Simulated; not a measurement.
# Quasiparticle gap of Cd5HgTe6 (zincblende [001] superlattice), part 2 of 2

Wanted: the gap of Cd5HgTe6 (zincblende [001] superlattice) with a many-body correction, and the time that it takes.

LDA, then G0W0 on it, plane waves, PAW. Known limits of the many-body steps: finite bands, screening cutoff and k mesh; no spin-orbit coupling in G0W0; band order with spin-orbit coupling not checked; d shells not analysed; large ε∞ on the G0W0 mesh.

So far. Step 2 (The LDA band structure): Over mesh and path the gap is 0.329 eV, direct, at k = Γ.

### Step 3. One-shot GW

G0W0 replaces the xc potential by a self-energy built once from the orbitals of the start. Levels are corrected in the window of bands that the input names, at points of the mesh.

This step: G0W0 on LDA, plane waves, PAW; PAW set soft_1.

Contents of input.yaml:

```yaml
crystal:
  lattice:
    - [4.5391567049, 0.0, 0.0]
    - [0.0, 4.539180888, 0.0]
    - [0.0, 0.0, 19.2049297626]
  atoms:
    - { symbol: Cd, position: [0.0, 0.0, 0.0418428906] }
    - { symbol: Te, position: [0.5, 0.0, 0.1251124843] }
    - { symbol: Cd, position: [0.5, 0.5, 0.2083540963] }
    - { symbol: Te, position: [0.0, 0.5, 0.2915825446] }
    - { symbol: Cd, position: [0.0, 0.0, 0.3748034052] }
    - { symbol: Te, position: [0.5, 0.0, 0.4580235604] }
    - { symbol: Cd, position: [0.5, 0.5, 0.541246708] }
    - { symbol: Te, position: [0.0, 0.5, 0.6244810746] }
    - { symbol: Cd, position: [0.0, 0.0, 0.7077387747] }
    - { symbol: Te, position: [0.5, 0.0, 0.7907620332] }
    - { symbol: Hg, position: [0.5, 0.5, 0.8747767848] }
    - { symbol: Te, position: [0.0, 0.5, 0.9588043292] }
kpoints:
  mp_grid: { grid: [4, 4, 2] }
hamiltonian:
  xc: lda
  pseudopotentials: { kind: paw, paw: { folder: soft_1 }, xc_functional: pbe }
scf:
  occupations: { method: fixed }
gw:
  n_empty_bands: 1650
  ecut_chi: 150.0
  qp_bands: [v4, c4]
  qp_kpoints: band_edges
  screening: { model: contour_deformation }
```

On the command line:

```sh
dft run input.yaml --threads 3 --pin off --max-ram 92160MiB --backend cuda --events-out ev --progress --plain --runs-dir out --devices 1 --max-vram 13GiB
```

Numbers of over 12 decimals in the logs are rounded to 6 here.

Output:

```text
GPUs: using 1 of 1 available (devices: 1).
[...]
GPU FFT provider: cuFFT
GPU libraries: cuBLAS 13.8.2, cuFFT 12.4.0, cuSOLVER 12.3.4
Crystal: 12 atoms, lattice volume = 395.699 Å³
Basis set: ecut = 420 eV, 7729 PW (Γ)
Bands: 130, of which v1, the nominal top of the filled ones, is band 108 counted from 1 (107 counted from 0)
Symmetry: 4 space group operations
[...]
k-points: 18 of 32
[...]
GPU buffer pool allocated for 138240 grid points (all kernels)
[...]
SCF iter   1: F=—  HF=-95083.074060 eV  |F-HF|=—  |Δ(HF+E_count)|=         —  Δρ=2.62e-2  dr2=1.18e1  ethr=3.10e-3  ⟨swp⟩=4.9  Hψ=7312  notcnv=0  defer=346
[...]
SCF iter  10: F=-95081.121328 eV  HF=-95081.121328 eV  |F-HF|=2.33e-10  |Δ(HF+E_count)|=   6.37e-8  Δρ=1.77e-6  dr2=1.40e-8  ethr=4.63e-11  ⟨swp⟩=14.9  Hψ=12465  notcnv=0
SCF 1 converged in 10 iterations: F = -95081.121328 eV  dr2 = 1.40e-8
[...]
NSCF: frozen V_eff on 18 k-points
the band table was solved once the SCF had ended and its energy, with any forces and stress, was formed, with the checks that follow a solve (9411 applications of the Hamiltonian). They found nothing against the state; the energy, forces and stress were not computed again (output.eigenvalues in the input reference)
[...]
G₀W₀ screening: q 1/18
[... further progress lines ...]
SCF converged after 10 iterations
Free energy (F): -95081.121328 eV
[...]
Internal energy: -95081.121328 eV  (E = F + TS)
E sigma→0 (E₀):  -95081.121328 eV
Fermi energy:    7.808943 eV
[...]
--- Band table (eV; the first three rows and the last of 18) ---
  k-point 0: bands = [... 104 lower, 7.1604, 7.7937, 7.8089, 7.8089, 8.1296, 9.8560, 10.1118, 10.1701, ... 18 higher]
  k-point 1: bands = [... 104 lower, 7.5123, 7.5123, 7.6745, 7.6745, 8.9252, 9.1979, 10.0439, 10.1668, ... 18 higher]
  k-point 2: bands = [... 104 lower, 7.1693, 7.2167, 7.2446, 7.5999, 9.3109, 9.6738, 9.8631, 10.4317, ... 18 higher]
  k-point 17: bands = [... 104 lower, 5.6361, 5.6368, 5.6370, 5.6590, 10.1671, 10.4440, 10.4440, 10.5547, ... 18 higher]
--- G₀W₀: contour deformation, 8 samples at zero and on the imaginary axis and 1 off it, 32 q-points, 1650 empty bands' worth ---
  eigenvalues of the whole cell's RPA ε∞ on this k-mesh (on a slab, of 1 + 4πα/V) = 70.2560, 82.3916, 82.4038; static W/v taken at q = 0 is 0.011710
  gw.qp_kpoints: band_edges: 12 of 18 stored k-points solved, in 1 pass; an edge of the gap read off the rows below is read off those points alone
    valence top: of the k-points left out ik 8 came nearest to being solved in a further pass, in band 107 (counted from 1, as in the quasiparticle table): it holds the edge there only if its correction is more favourable than any solved in that band by at least 0.848 eV; those differ by 0.090 eV
    conduction bottom: of the k-points left out ik 15 came nearest to being solved in a further pass, in band 109 (counted from 1, as in the quasiparticle table): it holds the edge there only if its correction is more favourable than any solved in that band by at least 1.892 eV; those differ by 0.160 eV
    ik  band        ε_KS         Σx   Σc(E_QP)       V_xc       Z   E_QP_lin       E_QP  E_QP is
     0   105      7.1603   -17.3977     1.4158   -15.6261  0.7247     6.7921     6.8046  root
     0   106      7.7937   -17.8114     0.8265   -16.6954  0.7380     7.4969     7.5043  root
     0   107      7.8089   -18.2959     1.2128   -16.7622  0.7336     7.4768     7.4881  root
     0   108      7.8089   -18.2959     1.2128   -16.7622  0.7336     7.4768     7.4881  root
     0   109      8.1296   -10.5956    -3.4641   -14.4233  0.7593     8.5046     8.4932  root
     0   110      9.8560   -10.9229    -3.7653   -14.9797  0.7319    10.1569    10.1475  root
     0   111     10.1118    -7.1664    -3.7830   -11.1686  0.7536    10.3349    10.3310  root
     0   112     10.1701    -9.5140    -3.9172   -13.7374  0.7521    10.4886    10.4763  root
     1   105      7.5123   -17.7788     1.3011   -16.1224  0.7309     7.1450     7.1570  root
     1   106      7.5123   -17.7788     1.3011   -16.1224  0.7309     7.1450     7.1570  root
     1   107      7.6745   -18.0917     1.2466   -16.5293  0.7312     7.3473     7.3587  root
     1   108      7.6745   -18.0917     1.2466   -16.5293  0.7312     7.3473     7.3587  root
     1   109      8.9252   -12.3284    -2.9853   -15.5173  0.7438     9.1318     9.1287  root
     1   110      9.1979   -11.3392    -3.2994   -14.9043  0.7527     9.4638     9.4636  root
     1   111     10.0439    -7.4903    -3.7881   -11.5097  0.7517    10.2797    10.2752  root
     1   112     10.1668    -7.2556    -3.8080   -11.3000  0.7531    10.4079    10.4032  root
     2   105      7.1693   -17.4593     1.4242   -15.6726  0.7261     6.7939     6.8068  root
     2   106      7.2167   -17.2621     1.2047   -15.7192  0.7311     6.8682     6.8785  root
     2   107      7.2446   -17.3100     1.1806   -15.7996  0.7312     6.9047     6.9148  root
     2   108      7.5999   -18.0584     1.2922   -16.4314  0.7311     7.2549     7.2651  root
     2   109      9.3109   -10.2789    -3.6370   -14.2232  0.7476     9.6277     9.6181  root
     2   110      9.6738    -9.0596    -3.9147   -13.3249  0.7507    10.0357    10.0245  root
     2   111      9.8631    -9.8922    -3.9313   -14.1752  0.7433    10.2266    10.2148  root
     2   112     10.4317    -8.2038    -3.9976   -12.4850  0.7442    10.7231    10.7153  root
     3   105      7.1852   -17.1715     1.2116   -15.6181  0.7308     6.8327     6.8435  root
     3   106      7.2408   -17.2797     1.1932   -15.7605  0.7302     6.9046     6.9149  root
     3   107      7.3827   -17.6773     1.3594   -15.9512  0.7302     7.0029     7.0160  root
     3   108      7.5330   -17.9877     1.3119   -16.3472  0.7295     7.1942     7.2045  root
     3   109      9.3317   -10.4684    -3.6180   -14.3901  0.7467     9.6446     9.6355  root
     3   110      9.6687    -9.3432    -3.8979   -13.5933  0.7498    10.0323    10.0209  root
     3   111     10.0557    -9.4998    -3.9745   -13.8131  0.7417    10.4057    10.3945  root
     3   112     10.2076    -9.2267    -4.0397   -13.6094  0.7402    10.5599    10.5507  root
     4   105      6.8600   -17.0693     1.5342   -15.1382  0.7246     6.4467     6.4631  root
     4   106      6.8631   -17.0722     1.5371   -15.1396  0.7244     6.4513     6.4676  root
     4   107      6.9022   -17.2993     1.5711   -15.3574  0.7215     6.5178     6.5315  root
     4   108      7.1001   -17.5631     1.4520   -15.7806  0.7227     6.7593     6.7696  root
     4   109      9.2931   -10.3202    -3.6242   -14.2403  0.7463     9.5975     9.5891  root
     4   110      9.7704    -9.0078    -3.9404   -13.2932  0.7476    10.1269    10.1153  root
     4   111      9.7788    -9.0403    -3.9348   -13.3174  0.7453    10.1336    10.1212  root
     4   112      9.8110    -9.0817    -3.9483   -13.3726  0.7481    10.1643    10.1536  root
[...]
16   109     10.0051    -9.1619    -3.7491   -13.1766  0.7463    10.2769    10.2707  root
    16   110     10.1508    -6.3890    -3.6538   -10.2197  0.7608    10.3300    10.3277  root
    16   111     10.1509    -6.3889    -3.6538   -10.2196  0.7608    10.3301    10.3278  root
    16   112     10.3516    -8.4275    -3.8757   -12.5852  0.7493    10.6408    10.6336  root
    17   105      5.6361   -16.0066     1.9158   -13.6634  0.7056     5.1877     5.2088  root
    17   106      5.6368   -15.6122     1.8619   -13.3634  0.6999     5.2330     5.2499  root
    17   107      5.6370   -15.6123     1.8619   -13.3637  0.6998     5.2335     5.2503  root
    17   108      5.6590   -16.0665     1.8892   -13.8018  0.6980     5.2683     5.2835  root
    17   109     10.1671    -9.5924    -3.8154   -13.6808  0.7404    10.4470    10.4401  root
    17   110     10.4440    -6.4300    -3.7364   -10.3517  0.7554    10.6321    10.6293  root
    17   111     10.4440    -6.4300    -3.7364   -10.3517  0.7554    10.6321    10.6293  root
    17   112     10.5547    -6.6930    -3.7404   -10.6167  0.7554    10.7407    10.7381  root
```

The job ended after 14 min (1 × NVIDIA H100 80GB HBM3 (shared by 6 runs) with 3 threads of AMD EPYC 7R13 (Zen 3), shared host; peak memory 13 GiB).

This step gave:

| Item | Value |
| --- | --- |
| bands summed | 1758 |
| RPA ε∞ on this mesh (eigenvalues) | 70.26, 82.39, 82.40 |
| plane waves in the screening matrix | 1675 |
| q-points in the mesh | 32 |
| G0W0 gap over the corrected points | 0.9890 eV |
| k of the valence top | 0, 0, 0 |
| k of the conduction bottom | 0, 0, 0 |
| starting gap on the mesh | 0.3207 eV |
| Z at the valence top | 0.7380 |
| Z at the conduction bottom | 0.7593 |
| least direct G0W0 gap over the corrected points | 0.9890 eV |

Over 12 of 18 irreducible mesh points the G0W0 gap is 0.989 eV, direct, at k = Γ. The LDA gap of this run on the mesh is 0.321 eV. Other states bound it: the two that bound the G0W0 gap lie 0.336 eV apart in LDA, so state for state the correction is 0.989 − 0.336 = +0.653 eV, while gap against gap it is 0.989 − 0.321 = +0.668 eV. The start of this run differs from the step before in mesh (6×6×2 and 4×4×2).

Labels follow the order of the start: v1 is the top filled band, c1 the lowest empty one; levels that stay degenerate share a row, the window can cut a multiplet, doubted levels are not marked in this list, bands outside the window were not corrected, and the list may be a part of the corrected levels. Levels before and after the correction, in eV, zero at the valence-band top of each column:

```
           conduction bottom  valence top
Kohn-Sham               0.32         0.00
     G0W0               0.99         0.00
```

```csv
,level,occupation,energy (eV)
Kohn-Sham,Γ v4,2,-0.649
Kohn-Sham,Γ v3,2,-0.015
Kohn-Sham,Γ v2-v1,2,0.000
Kohn-Sham,Γ c1,0,0.321
Kohn-Sham,Γ c2,0,2.047
Kohn-Sham,Γ c3,0,2.303
Kohn-Sham,Γ c4,0,2.361
G0W0,Γ v4,2,-0.700
G0W0,Γ v3,2,0.000
G0W0,Γ v2-v1,2,-0.016
G0W0,Γ c1,0,0.989
G0W0,Γ c2,0,2.643
G0W0,Γ c3,0,2.827
G0W0,Γ c4,0,2.972
```

The parts of the quasiparticle energy for the two states that bound the G0W0 gap, in eV on the run's own scale (QP = start + Σx + Σc − Vxc, with Σc at the quasiparticle energy):

```csv
edge,k,band,start,Σx,Σc,Vxc,Z,QP
valence top,Γ,106,7.794,−17.811,0.827,−16.695,0.738,7.504
conduction bottom,Γ,109,8.130,−10.596,−3.464,−14.423,0.759,8.493
```

### Step 4. Side by side

Each gap is the least one over the points named; times are wall times on shared hosts, not benchmarks. A G0W0 time includes the run's own self-consistent start.

```
   level   mesh       files, cutoff  bands summed, screening                            points  gap (eV)  valence top  conduction bottom  least direct gap (eV)    time
     LDA  6×6×2  soft_1 PAW, 420 eV                        -                     mesh and path     0.329            Γ                  Γ                  0.329    41 s
G0W0@LDA  4×4×2  soft_1 PAW, 420 eV             1758, 150 eV  12 of 18 irreducible mesh points     0.989            Γ                  Γ                  0.989  14 min
```

### Step 5. What came out

| Item | Value |
| --- | --- |
| LDA gap over mesh and path | 0.329 eV, direct, at k = Γ |
| G0W0@LDA gap over 12 of 18 irreducible mesh points | 0.989 eV, direct, at k = Γ |
| GW settings | 4×4×2 mesh, 1650 empty bands, screening to 150 eV, PAW set soft_1 files |
| known limits | finite bands, screening cutoff and k mesh; no spin-orbit coupling in G0W0; band order with spin-orbit coupling not checked; d shells not analysed; large ε∞ on the G0W0 mesh |

In words: Over 12 of 18 irreducible mesh points the G0W0 gap is 0.989 eV, direct, at k = Γ. The LDA gap of this run on the mesh is 0.321 eV. Other states bound it: the two that bound the G0W0 gap lie 0.336 eV apart in LDA, so state for state the correction is 0.989 − 0.336 = +0.653 eV, while gap against gap it is 0.989 − 0.321 = +0.668 eV. The valence state moves by 7.504 − 7.794 = −0.290 eV and the conduction state by 8.493 − 8.130 = +0.363 eV, on the run's own scale; how far single levels stand from their limit in bands is not shown. Both edges that LDA shows over mesh and path lie at k points where levels were corrected. Levels at other points were not corrected, so a lower G0W0 gap elsewhere in the zone is not ruled out. No second run with other bands and screening cutoff is shown, so the distance to the basis limit is not known. The G0W0 runs are scalar-relativistic; no run with spin-orbit coupling is shown, so its effect in this cell, which holds Hg and Te, is not known. With heavy atoms and a narrow start gap, spin-orbit coupling can change the order of the bands at the edges; the order was not checked, and the scalar-relativistic G0W0 gap may be a model value. One-shot GW is known to converge slowly in bands for compounds with shallow d shells. The cell holds Cd and Hg; the filling of the d shell and its place against the gap were not analysed here. The largest eigenvalue of the RPA ε∞ is large: 82 in G0W0@LDA (4×4×2, 1758 bands). A coarse mesh can overstate it where a direct gap is narrow; the runs shown don't test that. No pair of G0W0 runs that differ in the mesh alone is shown (4×4×2 is a supercell whose nearest images lie 18 Å apart), so the error from the mesh is not known here. G0W0 is shown with one set of atomic data (soft_1 PAW), so the error from the files is not known here.

[Paths, hosts, dates, memory and timing lines, banners, echoed tables and standing remarks are left out of the program output.]

[Logs are printed without paths, hosts, clocks, repeated set-up lines and the standing remarks that a program may print on its own settings, such as how far it seeks lower states.]

[Runs of the session that timed out or met a known fault of the program may be left out.]

[Cells called generated may have been cut or substituted from an entry of the Crystallography Open Database or the Materials Project.]

[Hosts, paths, dates, database ids (printed as entryN), source tags and the programs' standing remarks are cut or masked in the printed files.]

[Where an RPA ε∞ is given, it is that of the G0W0 mesh and is not shown converged in it. Names of k-points follow the symmetry that the program found, which can be lower than the space group named. Band edges on a path are those of the sampled points; other points can move an edge, and change direct to indirect where valleys lie close.]

[Hybrid gaps are those of their k-mesh and are not shown converged in it.]
